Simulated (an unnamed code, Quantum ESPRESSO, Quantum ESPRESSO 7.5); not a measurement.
**Sc2CCl2 MXene, 1 layer in an electric field**

Aim: how Sc2CCl2 MXene, 1 layer screens a field along its normal, and what the field does to its bands.

Program: Quantum ESPRESSO 7.5. Level of theory: plane-wave DFT, PBE, GBRV ultrasoft pseudopotentials (geometry and cross-check by the unnamed code with PAW datasets; geometry under PBE). Results are calculated unless marked as measured.

## (1) Set-up

The cell holds 5 atoms: 2 Cl, 2 Sc and 1 C. Its edges and angles: a = 3.226 Å, b = 3.226 Å, c = 23.029 Å, α = 90.0°, β = 90.0°, γ = 120.0°. It derives from Sc2CCl2. Vacuum lies along c.

## (2) Relaxation with the unnamed code

The geometry comes first, from a plane-wave PAW code, so that the later runs on this slab share one structure.

Contents of input.yaml:

```yaml
crystal:
  lattice:
    - [3.22608, 0.0, 0.0]
    - [-1.61304, 2.7938672346, 0.0]
    - [0.0, 0.0, 23.0291262574]
  atoms:
    - { symbol: Cl, position: [0.3333333333, 0.6666666667, 0.3690978071] }
    - { symbol: Sc, position: [0.6666666667, 0.3333333333, 0.4447254228] }
    - { symbol: C, position: [0.0, 0.0, 0.5] }
    - { symbol: Sc, position: [0.3333333333, 0.6666666667, 0.5552745772] }
    - { symbol: Cl, position: [0.6666666667, 0.3333333333, 0.6309021929] }
kpoints:
  mp_grid: { grid: [12, 12, 1] }
hamiltonian:
  xc: pbe
scf:
  occupations: { method: fermi_dirac, width: 0.05 }
  convergence: { dr2_threshold: 1.0e-08 }
efield:
  axis: 3
  dipole_correction: true
  ramp_position: 0.97
  ramp_width: 0.04
relax:
  f_tol: 0.01
  cell: { fix: [c, alpha, beta] }
output:
  write_potential: true
  write_density: true
  volumetric_format: npy
```

Command:

```sh
> dft run input.yaml --threads 4 --pin off --max-ram 8192MiB --backend cpu --events-out ev --progress --plain --runs-dir out
```

Numbers of over 12 decimals in the logs are rounded to 6 here.

Output:

```text
Warning: relax.cell: scf.convergence.dr2_threshold = 1e-8 eV is looser than the 5e-10 eV advised for a relaxation that steers and ends on the stress (1e-10 eV for each atom of the cell: 5). What an SCF threshold leaves in a stress goes as its square root, and in the free energy as the threshold itself, and one threshold admits the most on a small cell: [figures from the program's tests cut] Set scf.convergence.dr2_threshold to 5e-10 eV or tighter. The threshold is an SCF's pass mark: one that does not reach it within its budget of iterations ends unconverged, or closes short of it on a stop that the run arms, and scf.convergence.dr2_threshold's page says what that costs each kind of run
Engine: dft, aarch64-unknown-linux-gnu
Pseudopotentials: kind: paw
Pseudopotential: Cl, paw, valence charge 7, recommended cutoff 420 eV (normal), Cl.paw
Pseudopotential: Sc, paw, valence charge 11, recommended cutoff 420 eV (normal), Sc.paw
Pseudopotential: C, paw, valence charge 4, recommended cutoff 420 eV (normal), C.paw
Functional definition: PBE
  parameter kappa = 0.804
  parameter beta = 0.066725
  exchange = pbe_x(kappa = kappa, mu = beta*pi^2/3)
  correlation = pbe_c(beta = beta)
Crystal: 5 atoms, lattice volume = 207.567 Å³
Basis set: ecut = 420 eV, 4109 PW (Γ), exchange–correlation on 48×48×320 points (8 copies of the dense FFT grid, shifted against one another)
Bands: 25, of which v1, the nominal top of the filled ones, is band 20 counted from 1 (19 counted from 0)
Symmetry: 6 space group operations
k-points: 19 of 144 (time reversal used)
Non-local potential: Cl, projectors of the file, l = 0: 2, l = 1: 2, l = 2: 2
Non-local potential: Sc, projectors of the file, l = 0: 3, l = 1: 2, l = 2: 3, l = 3: 1
Non-local potential: C, projectors of the file, l = 0: 2, l = 1: 2, l = 2: 1
PAW form: soft (Blöchl's): semilocal exchange-correlation on the pseudo side does not see the compensation charge
PAW one-centre angular grid: Cl, 110 points (default); XC on 64 Gauss nodes
PAW one-centre angular grid: Sc, 590 points (default); XC on 64 Gauss nodes
PAW one-centre angular grid: C, 110 points (default); XC on 64 Gauss nodes
Initial density: superposition of atomic densities (neutral atoms: chi_scale 0, normalization atom), corrected by the library's trained network
Initial wavefunctions: pseudopotential atomic-orbital guess
Functional: x = pbe(κ = 0.804, μ = 0.219515), c = pbe(β = 0.066725)
SCF iter   1: F=—  HF=-6688.825154 eV  |F-HF|=—  |Δ(HF+E_count)|=         —  Δρ=2.25e-3  dr2=5.67e-2  ethr=1.77e-3  p=-0.000 e·Å  D=-2.30e-5 V/Å  ΔV_dip=0.00 eV  dr2_dipole=3.53e-9  V_vac-E_F(+/−)=6.01/6.01 eV  ⟨swp⟩=6.1  Hψ=2299  notcnv=0
efield: sawtooth ramp at fractional position 0.9700 (set: `efield.ramp_position`, or a place that a band, a saddle search or an elastic batch's reference lends), width 0.0400; the density the first Hamiltonian is built on has a dipole p = -0.000 e·Å; the dipole correction subtracts the counter field D = -2.30e-5 V/Å, which shifts the + side's vacuum level by +0.00 eV against the − side's; the planar-averaged density in the ramp window peaks in size at 3.8e-6 e/Å³
preconditioner: auto → none  [insulator: Δε(μ)=0.404 eV  Ē_g=8.772 eV  σ=0.050 eV  W_gap=0.97  n_scr=14 (ndim 8)  ℏωp=12.6 eV  f_vac=0.600  D(μ)=0.03/eV (n_scr^D=0)  ε∞_Penn≈3.1]
SCF iter   2: F=—  HF=-6688.839901 eV  |F-HF|=—  |Δ(HF+E_count)|=   1.47e-2  Δρ=3.43e-3  dr2=1.19e-1  ethr=1.42e-4  p=0.000 e·Å  D=1.62e-5 V/Å  ΔV_dip=-0.00 eV  dr2_dipole=2.49e-8  V_vac-E_F(+/−)=5.14/5.14 eV  ⟨swp⟩=3.0  Hψ=982  notcnv=0  defer=10
SCF iter   3: F=—  HF=-6688.818693 eV  |F-HF|=—  |Δ(HF+E_count)|=   2.12e-2  Δρ=6.22e-4  dr2=1.58e-3  ethr=1.42e-4  p=-0.000 e·Å  D=-2.72e-5 V/Å  ΔV_dip=0.00 eV  dr2_dipole=2.32e-8  V_vac-E_F(+/−)=5.55/5.55 eV  ⟨swp⟩=2.5  Hψ=756  notcnv=0  defer=10
SCF iter   4: F=—  HF=-6688.818738 eV  |F-HF|=—  |Δ(HF+E_count)|=   4.46e-5  Δρ=3.58e-4  dr2=3.59e-4  ethr=3.95e-6  p=0.000 e·Å  D=7.38e-5 V/Å  ΔV_dip=-0.00 eV  dr2_dipole=4.99e-7  V_vac-E_F(+/−)=5.47/5.48 eV  ⟨swp⟩=2.0  Hψ=836  notcnv=0  defer=10
SCF iter   5: F=—  HF=-6688.818767 eV  |F-HF|=—  |Δ(HF+E_count)|=   2.95e-5  Δρ=1.36e-4  dr2=8.73e-5  ethr=8.97e-7  p=-0.000 e·Å  D=-2.67e-4 V/Å  ΔV_dip=0.01 eV  dr2_dipole=5.21e-6  V_vac-E_F(+/−)=5.45/5.44 eV  ⟨swp⟩=2.0  Hψ=664  notcnv=0  defer=10
SCF iter   6: F=—  HF=-6688.818788 eV  |F-HF|=—  |Δ(HF+E_count)|=   2.03e-5  Δρ=1.04e-4  dr2=2.11e-4  ethr=2.18e-7  p=0.001 e·Å  D=8.38e-4 V/Å  ΔV_dip=-0.02 eV  dr2_dipole=5.17e-5  V_vac-E_F(+/−)=5.43/5.45 eV  ⟨swp⟩=2.3  Hψ=643  notcnv=0  defer=10
SCF iter   7: F=—  HF=-6688.818768 eV  |F-HF|=—  |Δ(HF+E_count)|=   2.02e-5  Δρ=2.14e-5  dr2=1.92e-6  ethr=2.18e-7  p=0.000 e·Å  D=7.05e-5 V/Å  ΔV_dip=-0.00 eV  dr2_dipole=4.09e-7  V_vac-E_F(+/−)=5.44/5.44 eV  ⟨swp⟩=2.0  Hψ=522  notcnv=0  defer=10
SCF iter   8: F=—  HF=-6688.818703 eV  |F-HF|=—  |Δ(HF+E_count)|=   6.48e-5  Δρ=8.98e-6  dr2=2.27e-7  ethr=4.81e-9  p=-0.000 e·Å  D=-1.18e-5 V/Å  ΔV_dip=0.00 eV  dr2_dipole=1.27e-9  V_vac-E_F(+/−)=5.44/5.44 eV  ⟨swp⟩=2.0  Hψ=690  notcnv=0  defer=10
SCF iter   9: F=—  HF=-6688.818703 eV  |F-HF|=—  |Δ(HF+E_count)|=   1.72e-7  Δρ=5.89e-6  dr2=2.33e-7  ethr=5.67e-10  p=0.000 e·Å  D=5.29e-5 V/Å  ΔV_dip=-0.00 eV  dr2_dipole=3.61e-8  V_vac-E_F(+/−)=5.43/5.44 eV  ⟨swp⟩=2.6  Hψ=851  notcnv=0  defer=10
SCF iter  10: F=-6688.818703 eV  HF=-6688.818703 eV  |F-HF|=2.70e-9  |Δ(HF+E_count)|=   4.70e-8  Δρ=1.45e-6  dr2=6.54e-9  ethr=2.50e-11  p=0.000 e·Å  D=3.91e-6 V/Å  ΔV_dip=-0.00 eV  dr2_dipole=3.74e-11  V_vac-E_F(+/−)=5.43/5.44 eV  ⟨swp⟩=8.0  Hψ=3523  notcnv=0
SCF 1 converged in 10 iterations: F = -6688.818703 eV  dr2 = 6.54e-9
  greatest PAW one-centre occupation: 0.998 electrons in one spin orbital (limit 2), on the Sc atom at site 1 (counted from 0), in its partial waves of l = 0
relax step   1: F+E_penalty+E_count = -6688.81870288 eV  Δ(F+E_penalty+E_count) = +0.000e0 eV  max|allowed force component| = 1.463e-1 eV/Å  Δτ_max = 0.0000 Å  P = +4.261 GPa  Ω = 207.567 Å³  fix = [c, alpha, beta]  reactions: c -0.239 GPa  (10 SCF iters, accepted)
Crystal: 5 atoms, lattice volume = 228.281 Å³
Basis set: ecut = 420 eV, 4505 PW (Γ), exchange–correlation on 48×48×320 points (8 copies of the dense FFT grid, shifted against one another)
Initial density: handed on by an earlier stage of this run
Initial wavefunctions: those handed on with the density
iter 1 solved again at ethr=4.98e-4 eV; its pass at ethr=3.10e-3 eV (dr2=1.99e-1 eV) is discarded
[...]
relax step   3: F+E_penalty+E_count = -6689.34839018 eV  Δ(F+E_penalty+E_count) = -4.763e-2 eV  max|allowed force component| = 1.425e-1 eV/Å  Δτ_max = 0.0299 Å  P = -0.090 GPa  Ω = 235.468 Å³  energy of the carried Pulay correction = -4.733e-3 eV  fix = [c, alpha, beta]  reactions: c -0.423 GPa  (11 SCF iters, accepted)
[...]
relax step   4: F+E_penalty+E_count = -6689.35088104 eV  Δ(F+E_penalty+E_count) = -2.491e-3 eV  max|allowed force component| = 8.628e-3 eV/Å  Δτ_max = 0.0177 Å  P = -0.010 GPa  Ω = 236.413 Å³  energy of the carried Pulay correction = -4.883e-3 eV  fix = [c, alpha, beta]  reactions: c -0.039 GPa  (9 SCF iters, accepted)
[...]
relax step   5: F+E_penalty+E_count = -6689.35964706 eV  Δ(F+E_penalty+E_count) = -8.766e-3 eV  max|allowed force component| = 8.624e-3 eV/Å  Δτ_max = 0.0000 Å  P = +0.030 GPa  Ω = 236.413 Å³  fix = [c, alpha, beta]  reactions: c -0.021 GPa  stress off target by 5.60e-2 GPa on what of the cell is left free  SCF on the basis re-selected at this cell (its energy is not comparable with the rows above)  (7 SCF iters)
[...]
relax step   6: F+E_penalty+E_count = -6689.35967139 eV  Δ(F+E_penalty+E_count) = -2.433e-5 eV  max|allowed force component| = 4.785e-4 eV/Å  Δτ_max = 0.0020 Å  P = +0.004 GPa  Ω = 236.754 Å³  energy of the carried Pulay correction = -5.134e-5 eV  fix = [c, alpha, beta]  reactions: c +0.002 GPa  (7 SCF iters, accepted)
iter 1 solved again at ethr=8.80e-7 eV; its pass at ethr=3.10e-3 eV (dr2=3.52e-4 eV) is discarded
SCF iter   1: F=—  HF=-6689.359726 eV  |F-HF|=—  |Δ(HF+E_count)|=         —  Δρ=3.98e-6  dr2=1.20e-8  ethr=8.80e-7  p=-0.000 e·Å  D=-1.28e-6 V/Å  ΔV_dip=0.00 eV  dr2_dipole=1.92e-10  V_vac-E_F(+/−)=5.53/5.53 eV  ⟨swp⟩=3.3  Hψ=3550  notcnv=0
efield: sawtooth ramp at fractional position 0.9700 (set: `efield.ramp_position`, or a place that a band, a saddle search or an elastic batch's reference lends), width 0.0400; the density the first Hamiltonian is built on has a dipole p = -0.000 e·Å; the dipole correction subtracts the counter field D = -1.28e-6 V/Å, which shifts the + side's vacuum level by +0.00 eV against the − side's; the planar-averaged density in the ramp window peaks in size at 4.1e-7 e/Å³
eigensolver tolerance schedule: the retry pair's looser diagonalisation over-reported the residual by 29454.65 of it (diagonalisation noise at an unbounded share of the residual, at the tolerance the schedule requests for it); recorded, not acted on — ethr = c·dr2/N_el stays at c = 1.0e-1
preconditioner: auto → none  [insulator: Δε(μ)=0.897 eV  Ē_g=8.567 eV  σ=0.050 eV  W_gap=1.00  n_scr=14 (ndim 8)  ℏωp=11.8 eV  f_vac=0.611  D(μ)=0.00/eV (n_scr^D=0)  ε∞_Penn≈2.9]
SCF iter   2: F=—  HF=-6689.359718 eV  |F-HF|=—  |Δ(HF+E_count)|=   8.44e-6  Δρ=2.93e-6  dr2=3.64e-8  ethr=2.99e-11  p=0.000 e·Å  D=7.29e-6 V/Å  ΔV_dip=-0.00 eV  dr2_dipole=4.98e-9  V_vac-E_F(+/−)=5.53/5.53 eV  ⟨swp⟩=4.4  Hψ=1445  notcnv=0
SCF iter   3: F=—  HF=-6689.359719 eV  |F-HF|=—  |Δ(HF+E_count)|=   9.95e-7  Δρ=2.13e-6  dr2=2.64e-8  ethr=2.99e-11  p=-0.000 e·Å  D=-9.76e-6 V/Å  ΔV_dip=0.00 eV  dr2_dipole=5.82e-9  V_vac-E_F(+/−)=5.53/5.53 eV  ⟨swp⟩=2.1  Hψ=667  notcnv=0
SCF iter   4: F=-6689.359722 eV  HF=-6689.359719 eV  |F-HF|=2.66e-6  |Δ(HF+E_count)|=   4.24e-7  Δρ=1.59e-6  dr2=1.80e-9  ethr=2.50e-11  p=-0.000 e·Å  D=-1.13e-6 V/Å  ΔV_dip=0.00 eV  dr2_dipole=4.56e-11  V_vac-E_F(+/−)=5.53/5.53 eV  ⟨swp⟩=9.2  Hψ=3273  notcnv=0
SCF 7 converged in 4 iterations: F = -6689.359722 eV  dr2 = 1.80e-9
relax step   7: F+E_penalty+E_count = -6689.35972171 eV  Δ(F+E_penalty+E_count) = -5.031e-5 eV  max|allowed force component| = 4.671e-4 eV/Å  Δτ_max = 0.0000 Å  P = +0.004 GPa  Ω = 236.754 Å³  fix = [c, alpha, beta]  reactions: c +0.002 GPa  stress off target by 5.08e-3 GPa on what of the cell is left free  SCF on the basis re-selected at this cell (its energy is not comparable with the rows above)  (4 SCF iters)
basis re-selected at this cell: Δ(F+E_penalty+E_count) = -5.031e-5 eV, ΔP = +0.000 GPa vs the last step (what re-selecting the basis moved, of the pressure what is left beyond the Pulay correction that the steps carried, after the strain that the cell walked since its last selection, with what the two solves' SCF thresholds leave and, on support functions, any second-order correction that the steps lacked; it is no m [...]
WARN: The output density's exchange-correlation potential varies sharply where the density is thin. Do not read a vacuum level from v_tot or v_xc, or from such a field of the output density. On a cell that repeats whose density bears no net charge and no dipole along the vacuum's axis use v_es (v_loc + v_h of the components); under efield.dipole_correction with no amplitude use v_es + v_field, which holds any externa [...]
SCF converged after 4 iterations
Free energy (F): -6689.359722 eV
Harris-Foulkes:  -6689.359719 eV  (|F-HF|=2.66e-6)
Internal energy: -6689.359714 eV  (E = F + TS)
E sigma→0 (E₀):  -6689.359718 eV
Entropy (-TS):   -0.000008 eV (-0.002 meV/atom)
Fermi energy:    -0.426662 eV
Dipole field:    D = 0.000007 V/Å  (p = 0.000009 e·Å, saw-weighted, corrected)
Work function:   Φ+ = 5.5276 eV   Φ− = 5.5278 eV
Levels:          The Fermi level and band energies are counted from a zero that moves with the ramp; work functions are not
--- Per-component energies (eV) ---
  E_band       = -677.344168
  E_kinetic    = 934.691263
  E_local      = -28466.378920  (includes V_loc(G=0)·N_el)
  E_nonlocal   = 244.303903
  E_hartree    = 13702.645566
  E_xc         = -474.078717
  E_vxc        = -566.090574  (∫ρ·V_xc dr)
  E_paw        = -3326.551611  (= ΣΔE_a)
  E_vpaw       = -229.160908  (= ΣTr[D̂ρ^β])
  E_aug_tail   = 0.000205  (compensation charges beyond the density's cutoff)
  E_efield     = 0.000000  (sawtooth field / dipole correction)
  E_vefield    = -0.000066  (∫n·V_field dr)
  E_ewald      = 10696.008597
  E_smearing   = -0.000008  (= −TS)
  E_closure    = -0.000000  (closes the sum)
  Σ components = -6689.359722   (vs F -6689.359722, Δ=0.00e0)
--- Forces (eV/Å), atoms counted from 1 ---
  atom   1  Cl     0.00000000     0.00000000    -0.00030819
  atom   2  Sc     0.00000000    -0.00000000    -0.00044670
  atom   3  C      0.00000000     0.00000000     0.00002369
  atom   4  Sc     0.00000000     0.00000000     0.00046518
  atom   5  Cl    -0.00000000    -0.00000000     0.00025636
  max |Σ_I F_I| component: 9.67e-6 eV/Å
--- Stress (GPa, compression-positive) ---
        0.005076       0.000000       0.000000
        0.000000       0.005076       0.000000
        0.000000       0.000000       0.001877
  P = ⅓ Tr σ = 0.0040 GPa (0.040 kbar)
--- Band table (eV; the first three rows and the last of 19) ---
  k-point 0: bands = [... 16 lower, -3.1333, -1.7593, -0.8770, -0.8770, 1.5961, 1.5961, 1.8874, 2.9564, ... 1 higher]
  k-point 1: bands = [... 16 lower, -3.1726, -1.7173, -1.1043, -0.9337, 1.4740, 1.7078, 1.9505, 2.8823, ... 1 higher]
  k-point 2: bands = [... 16 lower, -3.2790, -1.6760, -1.5399, -1.0453, 1.1219, 1.9965, 2.1342, 2.8505, ... 1 higher]
  k-point 18: bands = [... 16 lower, -4.3042, -2.3481, -2.3481, -1.4047, 2.0982, 2.3863, 2.3863, 3.4247, ... 1 higher]
--- Relaxed structure (5 steps of the walk, 5 accepted, 2 SCFs on fresh bases) ---
  F+E_penalty+E_count = -6689.35972171 eV   max|allowed force component| = 4.671e-4 eV/Å   (the final SCF, on the basis selected at the relaxed cell)
  cell:  # Å, volume = 236.7536 Å³
    - [3.445437, 8.117825109229981e-18, 0]
    - [-1.722718, 2.983836, 0]
    - [0, 0, 23.0291262574]
  atoms:
    - { symbol: Cl, position: [0.333333, 0.666667, 0.374023] }
    - { symbol: Sc, position: [0.666667, 0.333333, 0.446591] }
    - { symbol: C, position: [0, 0, 0.500000] }
    - { symbol: Sc, position: [0.333333, 0.666667, 0.553409] }
    - { symbol: Cl, position: [0.666667, 0.333333, 0.625977] }
```

The job ended after 20 s (4 threads of Arm Neoverse V1, shared host; peak memory 0.56 GiB; 78 s of CPU time).

Step by step:

```tsv
step	energy less that of the first step (eV)	largest force component (eV/Å)	pressure (GPa)	volume (Å³)
1	0.0000	0.1463	4.26	207.57
2	-0.4821	0.5535	1.36	228.28
3	-0.5297	0.1425	-0.09	235.47
4	-0.5322	0.0086	-0.01	236.41
5*	-0.5409	0.0086	0.03	236.41
6	-0.5410	0.0005	0.00	236.75
7*	-0.5410	0.0005	0.00	236.75
```

Relaxation steps marked * repeat the geometry before them on a plane-wave basis chosen anew for their cell, so energy and pressure can jump there.

Forces are held to the 6 operations that the run works with; a distortion that breaks them can't arise in this run.

```tsv
cell as run	before	after	change
a (Å)	3.226	3.445	+6.8 %
b (Å)	3.226	3.445	+6.8 %
```

The atoms that moved most (Å, along periodic axes as changes of fractional coordinates times the final cell, across vacuum about the mean position):

```tsv
atom	dx	dy	dz	length
Cl1	0.000	0.000	0.113	0.113
Cl5	0.000	0.000	-0.113	0.113
Sc4	0.000	0.000	-0.043	0.043
Sc2	0.000	0.000	0.043	0.043
```

The relaxed structure:

```xyz
5
Lattice="3.4454 0.0000 0.0000 -1.7227 2.9838 0.0000 0.0000 0.0000 23.0291" Properties=species:S:1:pos:R:3
Cl    0.0000    1.9892    8.6134
Sc    1.7227    0.9946   10.2846
C     0.0000    0.0000   11.5146
Sc    0.0000    1.9892   12.7445
Cl    1.7227    0.9946   14.4157
```

This step gave:

* free energy: -6689.3597 eV
* Fermi energy: -0.4267 eV
* gap by band count: 0.8967 eV
* symmetry operations: 6
* dipole along the normal: 9.44e-6 e·Å
* vacuum level at the upper face over a Fermi level inside the gap: 5.528 eV
* vacuum level at the lower face over a Fermi level inside the gap: 5.528 eV

(Continued in part 2 of 7.)

[Logs are printed without paths, hosts, clocks, repeated set-up lines and the standing remarks that a program may print on its own settings, such as how far it seeks lower states.]

[Hosts, paths, dates, database ids (printed as entryN), source tags and the programs' standing remarks are cut or masked in the printed files.]

[Maps of the electrostatic potential energy from the unnamed code leave out the sawtooth potential of an applied field or a dipole correction, so their vacuum need not be flat; planar profiles and work functions include it.]
